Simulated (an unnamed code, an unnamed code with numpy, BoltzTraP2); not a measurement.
# MgI2 (invented, fluorite type): band edges, effective masses and transport, part 3 of 3

Wanted: the gap, valleys, effective masses and constant-relaxation-time transport of MgI2 (invented, fluorite type).

unnamed code; DFT PBE, scalar-relativistic, plane waves, PAW.

So far, gap on the ground-state mesh (eV): step 2 (a first look on a coarse mesh) 0.360; step 5 (relaxation, k-mesh 8×8×8) 0.597; step 6 (tighter thresholds) 0.596; step 7 (band mesh and path) 0.596; step 8 (curvature at the band edges) 0.596.

### Step 9. Boltzmann transport at constant relaxation time

The bands are interpolated by star functions and summed on a fine mesh. With rigid bands and one relaxation time τ, the Seebeck coefficient is free of τ and the conductivities scale with it.

This step: DFT PBE, scalar-relativistic, plane waves, PAW (unnamed code with numpy post-processing).

Numbers from this step:

```yaml
hole_density_of_states_mass_at_300_k: 2.17 m_e, all valleys
electron_density_of_states_mass_at_300_k: 0.163 m_e, all valleys; rough where light
gap_used: 0.5958 eV
```

Rigid bands, constant relaxation time; rows that the mesh does not resolve are left out; x, y and z agree. Transport, by row, the first 40 of 47 rows:

| T (K) | doping (cm^-3, + holes) | mu - E_VBM (eV) | S x (uV/K) | sigma/tau x (1/(Ω m s)) | kappa_e/tau x (W/(m K s)) | S² sigma/tau x (W/(m K² s)) | R_H, B along z (cm³/C) | Lorenz number (1e-8 V²/K²) | conductivity mass (m_e) | minority/majority carriers | mean S with tau ~ 1/DOS (uV/K) |
| --- | --- | --- | --- | --- | --- | --- | --- | --- | --- | --- | --- |
| 300 | -1.00e21 | 1.272 | -39.6 | 5.38e19 | 3.91e14 | 8.42e10 | -0.00543 | 2.42 | 0.524 | 3.40e-23 | -9.6 |
| 300 | -3.00e20 | 1.13 | -48.6 | 2.18e19 | 1.76e14 | 5.14e10 | -0.0199 | 2.69 | 0.389 | 2.80e-20 | 64.6 |
| 300 | -1.00e20 | 0.9648 | -28.9 | 1.04e19 | 7.64e13 | 8.67e9 | -0.0608 | 2.45 | 0.271 | 5.00e-17 | -3.5 |
| 300 | -3.00e19 | 0.7835 | -55.1 | 3.95e18 | 2.74e13 | 1.20e10 | -0.207 | 2.31 | 0.214 | 1.80e-13 | -26.9 |
| 300 | -1.00e19 | 0.6878 | -101.8 | 1.48e18 | 9.49e12 | 1.54e10 | -0.624 | 2.13 | 0.19 | 2.20e-11 | -58.8 |
| 300 | -1.00e18 | 0.5881 | -262.6 | 1.61e17 | 9.12e11 | 1.11e10 | -6.24 | 1.88 | 0.175 | 1.10e-8 | -214.5 |
| 300 | -1.00e17 | 0.5239 | -456.4 | 1.63e16 | 8.99e10 | 3.40e9 | -62.4 | 1.84 | 0.173 | 1.30e-6 | -405.8 |
| 300 | 1.00e17 | 0.1729 | 800.8 | 4.51e15 | 2.50e10 | 2.89e9 | 29.9 | 1.85 | 0.625 | 1.30e-6 | 753.9 |
| 300 | 1.00e18 | 0.1132 | 602.5 | 4.51e16 | 2.50e11 | 1.64e10 | 2.99 | 1.85 | 0.625 | 1.30e-8 | 556.2 |
| 300 | 3.00e18 | 0.0846 | 508 | 1.35e17 | 7.50e11 | 3.49e10 | 0.996 | 1.85 | 0.625 | 1.40e-9 | 461.9 |
| 300 | 1.00e19 | 0.0528 | 404.8 | 4.51e17 | 2.51e12 | 7.40e10 | 0.298 | 1.85 | 0.624 | 1.20e-10 | 359.4 |
| 300 | 3.00e19 | 0.0223 | 311.6 | 1.36e18 | 7.60e12 | 1.32e11 | 0.0992 | 1.87 | 0.623 | 1.30e-11 | 268 |
| 300 | 1.00e20 | -0.0161 | 212.9 | 4.55e18 | 2.62e13 | 2.06e11 | 0.0296 | 1.92 | 0.619 | 8.60e-13 | 173.2 |
| 300 | 3.00e20 | -0.0644 | 132 | 1.37e19 | 8.48e13 | 2.39e11 | 0.00965 | 2.06 | 0.615 | 4.40e-14 | 96.2 |
| 300 | 1.00e21 | -0.1553 | 66.8 | 4.48e19 | 2.97e14 | 2.00e11 | 0.00265 | 2.21 | 0.629 | 4.00e-16 | 40.4 |
| 600 | -1.00e21 | 1.259 | -74.1 | 5.28e19 | 7.48e14 | 2.90e11 | -0.00543 | 2.36 | 0.534 | 6.30e-12 | 7 |
| 600 | -3.00e20 | 1.099 | -86.5 | 2.12e19 | 3.74e14 | 1.59e11 | -0.0204 | 2.94 | 0.399 | 4.60e-10 | 57.3 |
| 600 | -1.00e20 | 0.9415 | -71.2 | 9.92e18 | 1.65e14 | 5.03e10 | -0.0624 | 2.78 | 0.284 | 3.00e-8 | -4.1 |
| 600 | -3.00e19 | 0.7669 | -107.6 | 3.76e18 | 5.02e13 | 4.35e10 | -0.209 | 2.23 | 0.225 | 2.90e-6 | -54.5 |
| 600 | -1.00e19 | 0.6604 | -174.4 | 1.38e18 | 1.67e13 | 4.19e10 | -0.629 | 2.02 | 0.204 | 6.80e-5 | -117 |
| 600 | -3.00e18 | 0.5777 | -265.3 | 4.32e17 | 5.14e12 | 3.04e10 | -2.1 | 1.98 | 0.196 | 0.0011 | -206.8 |
| 600 | -1.00e18 | 0.5151 | -350.9 | 1.48e17 | 2.28e12 | 1.82e10 | -6.19 | 2.57 | 0.193 | 0.011 | -296.1 |
| 600 | -1.00e17 | 0.4204 | -347.9 | 2.81e16 | 3.72e12 | 3.40e9 | -28.7 | 22.1 | - | 0.41 | -444.3 |
| 600 | 1.00e17 | 0.3746 | 21.1 | 1.80e16 | 5.55e12 | 8040000 | -26.6 | 51.4 | - | 0.41 | -503.9 |
| 600 | 1.00e18 | 0.2825 | 635.1 | 4.70e16 | 2.56e12 | 1.90e10 | 1.81 | 9.06 | 0.606 | 0.012 | -223.3 |
| 600 | 3.00e18 | 0.2261 | 588.3 | 1.35e17 | 2.15e12 | 4.67e10 | 0.888 | 2.66 | 0.627 | 0.0013 | 313.1 |
| 600 | 1.00e19 | 0.1634 | 490.5 | 4.48e17 | 4.99e12 | 1.08e11 | 0.277 | 1.86 | 0.629 | 1.20e-4 | 418.7 |
| 600 | 3.00e19 | 0.1051 | 396.8 | 1.34e18 | 1.44e13 | 2.11e11 | 0.0924 | 1.79 | 0.63 | 1.30e-5 | 347.1 |
| 600 | 1.00e20 | 0.0379 | 295.1 | 4.47e18 | 4.83e13 | 3.89e11 | 0.0275 | 1.8 | 0.631 | 1.10e-6 | 248.9 |
| 600 | 3.00e20 | -0.033 | 205.8 | 1.33e19 | 1.48e14 | 5.64e11 | 0.00897 | 1.85 | 0.634 | 8.90e-8 | 162.2 |
| 600 | 1.00e21 | -0.1404 | 118.7 | 4.30e19 | 5.16e14 | 6.05e11 | 0.00245 | 2 | 0.656 | 3.40e-9 | 82.7 |
| 900 | -1.00e21 | 1.238 | -100.8 | 5.11e19 | 1.04e15 | 5.20e11 | -0.00548 | 2.27 | 0.551 | 5.30e-8 | 27.9 |
| 900 | -3.00e20 | 1.057 | -122.4 | 2.02e19 | 5.42e14 | 3.03e11 | -0.021 | 2.97 | 0.418 | 1.80e-6 | 36.5 |
| 900 | -1.00e20 | 0.8969 | -124.2 | 9.09e18 | 2.51e14 | 1.40e11 | -0.0653 | 3.07 | 0.31 | 4.30e-5 | -18.9 |
| 900 | -3.00e19 | 0.7304 | -165.2 | 3.40e18 | 8.11e13 | 9.29e10 | -0.216 | 2.65 | 0.249 | 0.0012 | -85.7 |
| 900 | -1.00e19 | 0.6128 | -230.1 | 1.26e18 | 3.49e13 | 6.68e10 | -0.629 | 3.07 | 0.227 | 0.017 | -160.8 |
| 900 | -3.00e18 | 0.5185 | -261.9 | 4.79e17 | 3.53e13 | 3.29e10 | -1.62 | 8.19 | - | 0.16 | -242.8 |
| 900 | -1.00e18 | 0.4719 | -203.9 | 3.06e17 | 4.78e13 | 1.27e10 | -2.26 | 17.3 | - | 0.51 | -286.9 |
| 900 | -1.00e17 | 0.4478 | -127.5 | 2.56e17 | 5.56e13 | 4.17e9 | -2.37 | 24.1 | - | 0.93 | -308.8 |
| 900 | 1.00e17 | 0.4424 | -105.2 | 2.48e17 | 5.72e13 | 2.74e9 | -2.36 | 25.6 | - | 0.93 | -313.6 |

Mean of the diagonal. Table of Seebeck coefficient by p-type doping:

| p-type doping (cm^-3) | 300 K (μV/K) | 600 K (μV/K) | 900 K (μV/K) |
| --- | --- | --- | --- |
| 1.0e17 | 801 | 21.1 | -105 |
| 1.0e18 | 602 | 635 | 12.8 |
| 3.0e18 | 508 | 588 | 262 |
| 1.0e19 | 405 | 490 | 476 |
| 3.0e19 | 312 | 397 | 441 |
| 1.0e20 | 213 | 295 | 346 |
| 3.0e20 | 132 | 206 | 255 |
| 1.0e21 | 66.8 | 119 | 162 |

The density of states by energy, zero at the valence-band maximum; read off at these points:

| energy (eV) | density of states (states/eV/cell) |
| --- | --- |
| -1.50 | 2.37 |
| -1.40 | 2.55 |
| -1.30 | 2.58 |
| -1.20 | 2.57 |
| -1.16 | 3.01 |
| -1.10 | 3.22 |
| -1.00 | 3.27 |
| -0.90 | 3.29 |
| -0.80 | 3.39 |
| -0.70 | 3.42 |
| -0.60 | 3.13 |
| -0.50 | 2.86 |
| -0.40 | 1.96 |
| -0.30 | 1.37 |
| -0.20 | 1.34 |
| -0.10 | 0.752 |
| 0.00 | 0.059 |
| 0.10 | 0 |
| 0.20 | 0 |
| 0.30 | 0 |
| 0.40 | 0 |
| 0.50 | 0 |
| 0.60 | 0.00200 |
| 0.70 | 0.0240 |
| 0.80 | 0.031 |
| 0.90 | 0.044 |
| 1.00 | 0.057 |
| 1.10 | 0.206 |
| 1.20 | 0.533 |
| 1.30 | 0.781 |
| 1.40 | 1.08 |
| 1.50 | 1.22 |
| 1.60 | 1.40 |
| 1.70 | 1.41 |
| 1.80 | 1.60 |
| 1.90 | 2.00 |
| 1.96 | 2.34 |
| 2.00 | 2.26 |

The hot, lightly doped rows show conduction by both carriers. Its onset is set by the gap, which a semilocal level does not get right.

Settings: bands on 14×14×14 points, 692 star functions (5 a point), sums on 90×90×90; no shift of the gap.

The thermal density-of-states mass of electrons, 0.16 mₑ, agrees with 0.16 mₑ from the curvature and the valley count.

### Step 10. The same bands in BoltzTraP2

A public code on the same bands checks the own sums.

This step: DFT PBE, scalar-relativistic, plane waves, PAW; rigid bands, constant relaxation time (BoltzTraP2 26.3.1).

Run with:

```console
$ btp2 -vv -n 2 interpolate -m 5 -e -0.1 -E 0.1 boltztrap.boltztrap
$ btp2 -vv -n 2 integrate interpolation.bt2 300:1000:300
```

Numbers of over 12 decimals in the logs are rounded to 6 here.

The log of the run:

```text
[... loader messages cut ...]
INFO    │ successfully loaded a VASP calculation
INFO    │ Fermi energy: 0.220048
INFO    │ Number of independent second-order linear response tensors: 1
INFO    │ Nvalence (before BANDANA) = 44.0
INFO    │ BANDANA output
INFO    │ 18 0.073053 0.120537 True
INFO    │ 19 0.118048 0.191052 True
INFO    │ 20 0.127274 0.196491 True
INFO    │ 21 0.127274 0.209097 True
INFO    │ 22 0.230993 0.306828 True
INFO    │ 23 0.318751 0.395977 True
INFO    │ Nvalence (after BANDANA chops off low and high lying bands) = 8.0
INFO    │ there are 104 irreducible k points in the input
INFO    │ 520 irreducible k points have been requested
INFO    │ 48 unique rotations
INFO    │ 24960 total k points in the sphere
INFO    │ 653 irreducible k points have been generated
INFO    │ the interpolation took 0.0885 s
INFO    │ about to save the results to <dir>
INFO    │ saving the results took 0.0341 s
INFO    │ successfully loaded a BT2 calculation
INFO    │ Fermi energy: 0.220048
INFO    │ sucessfully loaded interpolation.bt2
INFO    │ rebuilding the bands took 0.246 s
INFO    │ computing the DOS took 0.186 s
INFO    │ smoothing the DOS took 0.000628 s
INFO    │ Temperatures: [300. 600. 900.]
INFO    │ Fermi level from DFT: 0.220048
INFO    │ Refined Fermi level: 0.220070
INFO    │ Intrinsic chemical potential for each T: [0.22007035 0.22007035 0.2254482 ]
INFO    │ Chemical potentials: [0.09930322 0.09977775 0.10025227 0.1007268  0.10120133 0.10167586
INFO    │  ...
INFO    │ computing the FD moments took 0.156 s
INFO    │ trace output file: interpolation.trace
INFO    │ conductivity/seebeck output file: interpolation.condtens
INFO    │ Hall coefficient output file: interpolation.halltens
INFO    │ JSON output file: interpolation.btj
```

Wall time 4.1 s (2 threads of Arm Neoverse V2, shared host); peak memory 0.47 GiB; 4.4 s of CPU time.

Resolved: 1.6 or more steps of the interpolation mesh to the thermal or Fermi wavevector, and some 400 points in the thermal shell; interpolated between the rows of .condtens and .halltens to the stated doping; x, y and z agree. Transport, by row:

| T (K) | doping (cm^-3, + holes) | mu - E_VBM (eV) | S x (uV/K) | sigma/tau x (1/(Ω m s)) | kappa_e/tau x (W/(m K s)) | R_H xyz, B along z (cm³/C) | resolved by the mesh |
| --- | --- | --- | --- | --- | --- | --- | --- |
| 300 | -1.00e21 | 1.273 | -43.5 | 5.45e19 | 3.74e14 | -0.00539 | yes |
| 300 | -3.00e20 | 1.129 | -55.6 | 2.19e19 | 1.71e14 | -0.0197 | no |
| 300 | -1.00e20 | 0.9661 | -32.9 | 9.85e18 | 8.15e13 | -0.0643 | no |
| 300 | -3.00e19 | 0.7829 | -56.4 | 4.15e18 | 2.44e13 | -0.196 | no |
| 300 | -1.00e19 | 0.6865 | -95.4 | 1.54e18 | 8.98e12 | -0.605 | no |
| 300 | -1.00e18 | 0.5881 | -261.1 | 1.66e17 | 9.44e11 | -6.05 | no |
| 300 | 1.00e18 | 0.1131 | 598.7 | 4.66e16 | 2.54e11 | 2.89 | yes |
| 300 | 1.00e19 | 0.0526 | 401.1 | 4.66e17 | 2.56e12 | 0.29 | yes |
| 300 | 3.00e19 | 0.0223 | 308.1 | 1.39e18 | 7.76e12 | 0.0972 | yes |
| 300 | 1.00e20 | -0.0158 | 210.6 | 4.57e18 | 2.66e13 | 0.0297 | yes |
| 300 | 3.00e20 | -0.0638 | 132.1 | 1.36e19 | 8.45e13 | 0.00981 | no |
| 300 | 1.00e21 | -0.1553 | 67.1 | 4.47e19 | 2.95e14 | 0.00265 | yes |
| 600 | -1.00e21 | 1.259 | -75.1 | 5.26e19 | 7.48e14 | -0.00545 | yes |
| 600 | -3.00e20 | 1.099 | -85.1 | 2.13e19 | 3.73e14 | -0.0204 | yes |
| 600 | -1.00e20 | 0.9419 | -73.2 | 9.86e18 | 1.66e14 | -0.0627 | yes |
| 600 | -3.00e19 | 0.7662 | -106.6 | 3.74e18 | 4.99e13 | -0.21 | no |
| 600 | -1.00e19 | 0.6595 | -173 | 1.38e18 | 1.66e13 | -0.63 | no |
| 600 | -1.00e18 | 0.5146 | -349.8 | 1.49e17 | 2.28e12 | -6.13 | no |
| 600 | 1.00e18 | 0.2827 | 631.6 | 4.72e16 | 2.60e12 | 1.76 | yes |
| 600 | 1.00e19 | 0.1637 | 489.4 | 4.48e17 | 5.01e12 | 0.277 | yes |
| 600 | 3.00e19 | 0.1054 | 395.9 | 1.34e18 | 1.45e13 | 0.0926 | yes |
| 600 | 1.00e20 | 0.0382 | 294.4 | 4.46e18 | 4.84e13 | 0.0277 | yes |
| 600 | 3.00e20 | -0.0325 | 205.5 | 1.33e19 | 1.48e14 | 0.00902 | yes |
| 600 | 1.00e21 | -0.1404 | 118.5 | 4.28e19 | 5.15e14 | 0.00246 | yes |
| 900 | -1.00e21 | 1.238 | -101 | 5.10e19 | 1.05e15 | -0.00549 | yes |
| 900 | -3.00e20 | 1.057 | -122 | 2.03e19 | 5.40e14 | -0.021 | yes |
| 900 | -1.00e20 | 0.8968 | -125.2 | 9.06e18 | 2.51e14 | -0.0655 | yes |
| 900 | -3.00e19 | 0.7298 | -164.7 | 3.38e18 | 8.14e13 | -0.217 | no |
| 900 | -1.00e19 | 0.6121 | -229 | 1.26e18 | 3.50e13 | -0.631 | yes |
| 900 | -1.00e18 | 0.4718 | -203.1 | 3.09e17 | 4.77e13 | -2.25 | no |
| 900 | 1.00e18 | 0.4183 | 14.4 | 2.27e17 | 6.25e13 | -2.03 | no |
| 900 | 1.00e19 | 0.2943 | 473.8 | 4.68e17 | 3.66e13 | 0.109 | yes |
| 900 | 3.00e19 | 0.2094 | 440 | 1.30e18 | 3.18e13 | 0.0788 | yes |
| 900 | 1.00e20 | 0.1123 | 345.1 | 4.28e18 | 7.40e13 | 0.0252 | yes |
| 900 | 3.00e20 | 0.016 | 254.5 | 1.27e19 | 2.17e14 | 0.00824 | yes |
| 900 | 1.00e21 | -0.1142 | 162.3 | 4.10e19 | 7.51e14 | 0.00226 | yes |

Where its mesh resolves the carriers it lies within 4 µV/K of the own sums, in the mean over directions.

### Step 11. What came out

```yaml
gap: 0.596 eV, indirect
valence_band_maximum: X
conduction_band_minimum: Γ
electron_masses_m: 0.159, 0.159, 0.159
hole_masses_m: 0.246, 2.1, 2.1
hole_valleys: 3
seebeck_coefficient_at_300_k_n_type_1e19_cm_minus3_x_y_z: -102, -102, -102 µV/K
seebeck_coefficient_at_300_k_p_type_1e19_cm_minus3_x_y_z: 405, 405, 405 µV/K
```

**Reading.** MgI2 (invented, fluorite type) has an indirect gap of 0.60 eV at this level, from X to Γ, with conductivity masses of 0.16 mₑ (from the curvature) for electrons and 0.60 mₑ for holes. The conduction valley is nearly isotropic. At 1e20 cm⁻³ and 300 K the power factor over τ is larger for holes, by a factor of 24; equal relaxation times are assumed, which favours heavy bands. At low doping and high temperature, carriers excited across this gap cut the Seebeck coefficient and raise the Lorenz number. BoltzTraP2 and the finer own interpolation differ by 1 µV/K in the median over 24 shared points, 4 at most. Between 1e17 and 1e18 cm⁻³ the Seebeck coefficient of holes falls by 198 µV/K, the (k/e) ln 10 = 198 µV/K a decade of a non-degenerate gas. Semilocal functionals usually give gaps that are too small, and light masses that are too light along with them. Spin–orbit coupling is left out, which can shift and split bands of the heavier elements. The structure was built on a prototype and is not known to exist; its stability against other structures was not tested. A zone-centre mode is imaginary: this structure is unstable and would distort. An elastic constant combination is negative: this structure is mechanically unstable.

[Launcher and loader lines and one remark on files are left out of these logs.]

[Logs are printed without paths, hosts, clocks, repeated set-up lines and the standing remarks that a program may print on its own settings, such as how far it seeks lower states.]

[Hosts, paths, dates, database ids (printed as entryN), source tags and the programs' standing remarks are cut or masked in the printed files.]
